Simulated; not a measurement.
# Scatterers in a linear Pt chain, part 2 of 6

Which defect blocks the current most, and in which spin?

DFT PBEsol, plane waves, PAW; relaxation of a chain's period (the session's first sound run).

So far. Step 2 (Relaxing the period): The cell's length comes to 2.322 Å with no moment.

### 3. The perfect wire

This step: DFT PBEsol, plane waves, PAW; channels and complex bands of a perfect chain.

At the relaxed period the Bloch states of the perfect chain are found at each energy: those that move forward count the open channels, and those that decay describe how a disturbance dies away inside the wire itself. An energy step of 0.035 eV is under the 0.039 eV that the program asks for its thermal average at 300 K.

Contents of input.yaml:

```yaml
crystal:
  lattice:
    - [7.5, 0.0, 0.0]
    - [0.0, 7.5, 0.0]
    - [0.0, 0.0, 2.3216704952]
  atoms:
    - { symbol: Pt, position: [0.5, 0.5, 0.0] }
kpoints:
  mp_grid: { grid: [1, 1, 35] }
scf:
  occupations: { method: fermi_dirac, width: 0.05 }
hamiltonian:
  xc: pbesol
output:
  transmission:
    e_range: [-2, 2]
    de: 0.035
    kmesh: [1, 1]
    reduced_basis: true
    leads: [[0, 0]]
```

On the command line:

```
> dft run input.yaml --threads 4 --pin off --max-ram 8192MiB --backend cpu --events-out ev --progress --plain --runs-dir out
```

Numbers of over 12 decimals in the logs are rounded to 6 here.

Log:

```text
[...]
Crystal: 1 atoms, lattice volume = 130.594 Å³
Basis set: ecut = 420 eV, 2527 PW (Γ)
Bands: 13, of which v1, the nominal top of the filled ones, is band 9 counted from 1 (8 counted from 0)
Symmetry: 16 space group operations
[...]
k-points: 18 of 35
[...]
SCF iter   1: F=—  HF=-12380.727250 eV  |F-HF|=—  |Δ(HF+E_count)|=         —  Δρ=7.01e-3  dr2=2.83e-2  ethr=1.77e-3  ⟨swp⟩=6.1  Hψ=1362  notcnv=0
[...]
SCF iter   6: F=-12380.731291 eV  HF=-12380.731291 eV  |F-HF|=7.99e-9  |Δ(HF+E_count)|=   4.15e-8  Δρ=1.58e-6  dr2=2.82e-9  ethr=5.56e-10  ⟨swp⟩=5.1  Hψ=876  notcnv=0
SCF 1 converged in 6 iterations: F = -12380.731291 eV  dr2 = 2.82e-9
[...]
transmission: 3 of 18 steps passed
transmission: 6 of 18 steps passed
[...]
transmission: 18 of 18 steps passed
SCF converged after 6 iterations
Free energy (F): -12380.731291 eV
[...]
Internal energy: -12380.723969 eV  (E = F + TS)
E sigma→0 (E₀):  -12380.727630 eV
Entropy (-TS):   -0.007322 eV (-7.322 meV/atom)
Fermi energy:    -2.849274 eV
[...]
--- Band table (eV; the first three rows and the last of 18) ---
  k-point 0: bands = [... 5 lower, -4.7320, -4.5298, -4.5256, -1.8461, -1.8461, 0.7246, 0.7246, 2.8993]
  k-point 1: bands = [... 5 lower, -4.7154, -4.5210, -4.5169, -1.9485, -1.9485, 0.8074, 0.8074, 2.9213]
  k-point 2: bands = [... 5 lower, -4.6656, -4.4949, -4.4909, -2.2220, -2.2220, 1.0250, 1.0250, 2.9873]
  k-point 17: bands = [... 5 lower, -7.2285, -3.3108, -3.3100, -2.4620, 2.3437, 6.8827, 7.7343, 7.7343]
--- Transmission ---
  basis      : 497 plane waves across, 3 finite elements along
  points     : 1, standing for a mesh of 1 x 1
  filling    : by the input's occupations and mesh, since the crystals that have channels conduct as metals do. If one of these is a semiconductor, that mesh has misplaced its level
  energies   : 115 from -2.000000 to 1.990000 eV about the Fermi level, 0.035000 eV apart; the leads are filled to 0.000000 eV, and channels, transmission and decay are at -0.005000 eV
  crystal 0  : Pt1, at the sites [0, 0], period 2.3217 Å: whole cells are its period
    offset         : up to 0.0000 Å between an atom of the period and one for which it stands
    filled         : 21.8 meV under the level at which it is neutral
    channels       : 4.000000e0 a spin
    conductance    : 5.5098e14 S/m² at 300 K; may be off by some 0.0 % by where its bands' edges are placed, 0.0 % from the distance to neutral
```

Elapsed: 6.4 s, on 4 threads of Arm Neoverse V2, shared host; peak memory 0.41 GiB.

Numbers from this step:

- energy at zero smearing: -12380.7276 eV
- channels at the energy nearest the Fermi level, one spin: 4
- conductance of the lead as this run defines it: 4.000 G₀
- band gap: 0 eV

Open channels of the lead, one spin against energy, zero at the Fermi level:

| energy (eV) | open channels of the lead, one spin |
| --- | --- |
| -2.000 | 3 |
| -1.790 | 4 |
| -1.615 | 6 |
| -1.405 | 6 |
| -1.195 | 6 |
| -0.985 | 6 |
| -0.810 | 6 |
| -0.600 | 6 |
| -0.390 | 4 |
| -0.215 | 4 |
| -0.005 | 4 |
| 0.205 | 4 |
| 0.415 | 3 |
| 0.590 | 3 |
| 0.800 | 3 |
| 1.010 | 1 |
| 1.185 | 1 |
| 1.395 | 1 |
| 1.605 | 1 |
| 1.815 | 1 |

The slowest values at each energy, most degenerate partners merged, listed up to 1.5 1/Å. Table of Im kz of the slowest decaying states by energy, zero at the Fermi level:

| energy (eV) | decay 1 (Å⁻¹) | decay 2 (Å⁻¹) | decay 3 (Å⁻¹) | decay 4 (Å⁻¹) |
| --- | --- | --- | --- | --- |
| -2.000 | 0.205 | 0.452 | 0.456 | 1.43 |
| -1.790 | 0.270 | 0.275 | 1.41 | 1.42 |
| -1.615 | 1.39 | 1.41 | - | - |
| -1.405 | 1.37 | 1.39 | - | - |
| -1.195 | 1.35 | 1.37 | - | - |
| -0.985 | 1.33 | 1.35 | 1.50 | - |
| -0.810 | 1.31 | 1.33 | 1.48 | - |
| -0.600 | 1.29 | 1.31 | 1.46 | - |
| -0.390 | 0.189 | 0.190 | 1.27 | 1.29 |
| -0.215 | 0.348 | 0.348 | 1.26 | 1.27 |
| -0.005 | 0.460 | 0.460 | 1.23 | 1.25 |
| 0.205 | 0.541 | 0.541 | 1.21 | 1.22 |
| 0.415 | 0.0588 | 0.605 | 0.605 | 1.19 |
| 0.590 | 0.185 | 0.649 | 0.649 | 1.17 |
| 0.800 | 0.263 | 0.694 | 0.694 | 1.15 |
| 1.010 | 0.0198 | 0.320 | 0.733 | 0.733 |
| 1.185 | 0.0981 | 0.359 | 0.761 | 0.761 |
| 1.395 | 0.138 | 0.397 | 0.791 | 0.791 |
| 1.605 | 0.164 | 0.430 | 0.818 | 1.06 |
| 1.815 | 0.181 | 0.459 | 0.842 | 0.842 |

By hand: the program gives 5.5098 × 10^14 S/m² over the cell's cross-section of 56.25 Å² = 5.625 × 10^-19 m², so one cell conducts 3.099 × 10^-4 S. Divided by G0 = 2e²/h = 7.748 × 10^-5 S this is 4.00 G0, a resistance of 3.23 kΩ.

At the computed energy nearest the Fermi level there are 4 channels a spin, and the thermal average gives 4.00 G₀.

### 4. Relaxing the junction, 13 atoms

This step: DFT PBEsol, plane waves, PAW; relaxation of a junction in a chain, ends held.

System of this step: linear Pt chain, two Pt replaced by Sb, 3 periods apart. The cell holds 13 atoms: 11 Pt and 2 Sb. Cell: a = 7.500 Å, b = 7.500 Å, c = 30.290 Å, α = 90.0°, β = 90.0°, γ = 90.0°. Regions: held atoms, 8 atoms (8 Pt); free atoms, 5 atoms (3 Pt and 2 Sb). Vacuum lies along a and b. The structure's axis is c.

5 atoms at the defect are free to relax, while 8 stay where the perfect chain has them, so that the ends still repeat as a lead.

Contents of input.yaml:

```yaml
crystal:
  lattice:
    - [7.5, 0.0, 0.0]
    - [0.0, 7.5, 0.0]
    - [0.0, 0.0, 30.2897164377]
  atoms:
    - { symbol: Pt, position: [0.5, 0.5, 0.0] }
    - { symbol: Pt, position: [0.5, 0.5, 0.076648803] }
    - { symbol: Pt, position: [0.5, 0.5, 0.153297605] }
    - { symbol: Pt, position: [0.5, 0.5, 0.229946408] }
    - { symbol: Pt, position: [0.5, 0.5, 0.30659521] }
    - { symbol: Sb, position: [0.5, 0.5, 0.384135405] }
    - { symbol: Pt, position: [0.5, 0.5, 0.461675599] }
    - { symbol: Pt, position: [0.5, 0.5, 0.538324401] }
    - { symbol: Sb, position: [0.5, 0.5, 0.615864595] }
    - { symbol: Pt, position: [0.5, 0.5, 0.69340479] }
    - { symbol: Pt, position: [0.5, 0.5, 0.770053592] }
    - { symbol: Pt, position: [0.5, 0.5, 0.846702395] }
    - { symbol: Pt, position: [0.5, 0.5, 0.923351197] }
kpoints:
  mp_grid: { grid: [1, 1, 2] }
scf:
  occupations: { method: fermi_dirac, width: 0.05 }
hamiltonian:
  xc: pbesol
relax:
  constraints: [{ sites: [0, 1, 2, 3, 9, 10, 11, 12] }]
  f_tol: 0.03
  max_steps: 40
```

Log:

```text
Warning: crystal.symmetry: narrowed to the stabiliser of the relax constraints — unitary ops 16 → 8; lowered at sites 4, 9 (the operations that carried what is held of a site onto what its image site leaves free; the constrained walk keeps no symmetry that its constraints do not admit)
[...]
Crystal: 13 atoms, lattice volume = 1703.797 Å³
Basis set: ecut = 420 eV, 33365 PW (Γ), exchange–correlation on 108×108×432 points (8 copies of the dense FFT grid, shifted against one another)
Bands: 137, of which v1, the nominal top of the filled ones, is band 114 counted from 1 (113 counted from 0)
Symmetry: 8 space group operations
k-points: 2
[...]
SCF iter   1: F=—  HF=-149003.116137 eV  |F-HF|=—  |Δ(HF+E_count)|=         —  Δρ=9.04e-3  dr2=2.33e0  ethr=1.77e-3  ⟨swp⟩=8.0  Hψ=1138  notcnv=0  defer=1
[...]
SCF iter  11: F=-149003.008730 eV  HF=-149003.008729 eV  |F-HF|=1.82e-7  |Δ(HF+E_count)|=   3.90e-6  Δρ=5.73e-6  dr2=8.70e-7  ethr=9.87e-9  ⟨swp⟩=4.0  Hψ=693  notcnv=0
SCF 1 converged in 11 iterations: F = -149003.008730 eV  dr2 = 8.70e-7
[...]
relax step   1: F+E_penalty+E_count = -149003.00872955 eV  Δ(F+E_penalty+E_count) = +0.000e0 eV  max|allowed force component| = 1.199e0 eV/Å  Δτ_max = 0.0000 Å  (11 SCF iters, dr2 threshold 2.25e-5 eV, accepted)
[...]
SCF iter   7: F=-149003.043255 eV  HF=-149003.043266 eV  |F-HF|=1.14e-5  |Δ(HF+E_count)|=   1.92e-6  Δρ=2.07e-5  dr2=1.66e-5  ethr=3.94e-8  ⟨swp⟩=3.0  Hψ=807  notcnv=0
SCF 2 converged in 7 iterations: F = -149003.043255 eV  dr2 = 1.66e-5
relax step   2: F+E_penalty+E_count = -149003.04325490 eV  Δ(F+E_penalty+E_count) = -3.453e-2 eV  max|allowed force component| = 1.910e-1 eV/Å  Δτ_max = 0.0404 Å  (7 SCF iters, dr2 threshold 8.98e-5 eV, accepted)
SCF iter   1: F=—  HF=-149003.047935 eV  |F-HF|=—  |Δ(HF+E_count)|=         —  Δρ=4.64e-4  dr2=2.60e-3  ethr=1.91e-5  ⟨swp⟩=3.0  Hψ=484  notcnv=0  defer=22
[...]
SCF iter   7: F=-149003.046303 eV  HF=-149003.046304 eV  |F-HF|=6.27e-7  |Δ(HF+E_count)|=   3.67e-7  Δρ=3.79e-6  dr2=6.87e-7  ethr=1.00e-9  ⟨swp⟩=4.0  Hψ=829  notcnv=0
SCF 3 converged in 7 iterations: F = -149003.046303 eV  dr2 = 6.87e-7
relax step   3: F+E_penalty+E_count = -149003.04630298 eV  Δ(F+E_penalty+E_count) = -3.048e-3 eV  max|allowed force component| = 5.157e-2 eV/Å  Δτ_max = 0.0110 Å  (7 SCF iters, dr2 threshold 2.28e-6 eV, accepted)
SCF iter   1: F=—  HF=-149003.047498 eV  |F-HF|=—  |Δ(HF+E_count)|=         —  Δρ=4.22e-5  dr2=4.00e-5  ethr=1.30e-7  ⟨swp⟩=3.0  Hψ=531  notcnv=0  defer=22
[...]
SCF iter   6: F=-149003.046372 eV  HF=-149003.046372 eV  |F-HF|=3.52e-8  |Δ(HF+E_count)|=  9.60e-10  Δρ=9.08e-7  dr2=4.65e-8  ethr=4.39e-11  ⟨swp⟩=3.0  Hψ=862  notcnv=0
SCF 4 converged in 6 iterations: F = -149003.046372 eV  dr2 = 4.65e-8
relax step   4: F+E_penalty+E_count = -149003.04637192 eV  Δ(F+E_penalty+E_count) = -6.894e-5 eV  max|allowed force component| = 2.860e-3 eV/Å  Δτ_max = 0.0016 Å  (6 SCF iters, accepted)
SCF converged after 6 iterations
Free energy (F): -149003.046372 eV
[...]
Internal energy: -149002.840104 eV  (E = F + TS)
E sigma→0 (E₀):  -149002.943238 eV
Entropy (-TS):   -0.206267 eV (-15.867 meV/atom)
Fermi energy:    -2.605023 eV
[...]
--- Forces (eV/Å), atoms counted from 1 ---
  atom   1  Pt    -0.00000000     0.00000000     0.00072873
  atom   2  Pt    -0.00000000     0.00000000    -0.08529048
  atom   3  Pt     0.00000000     0.00000000    -0.46566166
  atom   4  Pt     0.00000000     0.00000000    -0.73527371
  atom   5  Pt    -0.00000000     0.00000000     0.00286035
  atom   6  Sb     0.00000000     0.00000000    -0.00167736
  atom   7  Pt     0.00000000     0.00000000     0.00170266
  atom   8  Pt     0.00000000     0.00000000    -0.00144934
  atom   9  Sb    -0.00000000     0.00000000     0.00194811
  atom  10  Pt     0.00000000     0.00000000    -0.03139056
  atom  11  Pt     0.00000000     0.00000000     0.76212981
  atom  12  Pt    -0.00000000     0.00000000     0.46506487
  atom  13  Pt     0.00000000     0.00000000     0.08636002
  max |Σ_I F_I| component: 5.14e-5 eV/Å
--- Relaxed structure (4 steps of the walk, 4 accepted, 0 SCFs on fresh bases) ---
  F+E_penalty+E_count = -149003.04637192 eV   max|allowed force component| = 2.860e-3 eV/Å
  atoms:
    - { symbol: Pt, position: [0.5, 0.5, 0.0] }
    - { symbol: Pt, position: [0.5, 0.5, 0.076648803] }
    - { symbol: Pt, position: [0.5, 0.5, 0.153297605] }
    - { symbol: Pt, position: [0.5, 0.5, 0.229946408] }
    - { symbol: Pt, position: [0.5, 0.5, 0.306649] }
    - { symbol: Sb, position: [0.5, 0.5, 0.383719] }
    - { symbol: Pt, position: [0.5, 0.5, 0.460638] }
    - { symbol: Pt, position: [0.5, 0.5, 0.539407] }
    - { symbol: Sb, position: [0.5, 0.5, 0.616329] }
    - { symbol: Pt, position: [0.5, 0.5, 0.69340479] }
    - { symbol: Pt, position: [0.5, 0.5, 0.770053592] }
    - { symbol: Pt, position: [0.5, 0.5, 0.846702395] }
    - { symbol: Pt, position: [0.5, 0.5, 0.923351197] }
```

Elapsed: 23 s, on 4 threads; peak memory 2.3 GiB.

Step by step:

| step | energy less that of the first step (eV) | largest force component (eV/Å) |
| --- | --- | --- |
| 1 | 0.0000 | 1.1986 |
| 2 | -0.0345 | 0.1910 |
| 3 | -0.0376 | 0.0516 |
| 4 | -0.0376 | 0.0029 |

The atoms that moved most (Å):

| atom | dx | dy | dz | length |
| --- | --- | --- | --- | --- |
| Pt8 | 0.000 | 0.000 | 0.033 | 0.033 |
| Pt7 | 0.000 | 0.000 | -0.031 | 0.031 |
| Sb9 | 0.000 | 0.000 | 0.014 | 0.014 |
| Sb6 | 0.000 | 0.000 | -0.013 | 0.013 |

Numbers from this step:

```
energy at zero smearing : -149002.9432 eV
```

The largest force component on a free atom ends at 0.003 eV/Å, under the limit of 0.03. The first Sb ends nearest to Pt at 2.33 Å and Pt at 2.33 Å.

[end of part 2 of 6]

[Logs are printed without paths, hosts, clocks, repeated set-up lines and the standing remarks that a program may print on its own settings, such as how far it seeks lower states.]

[Hosts, paths, dates, database ids (printed as entryN), source tags and the programs' standing remarks are cut or masked in the printed files.]
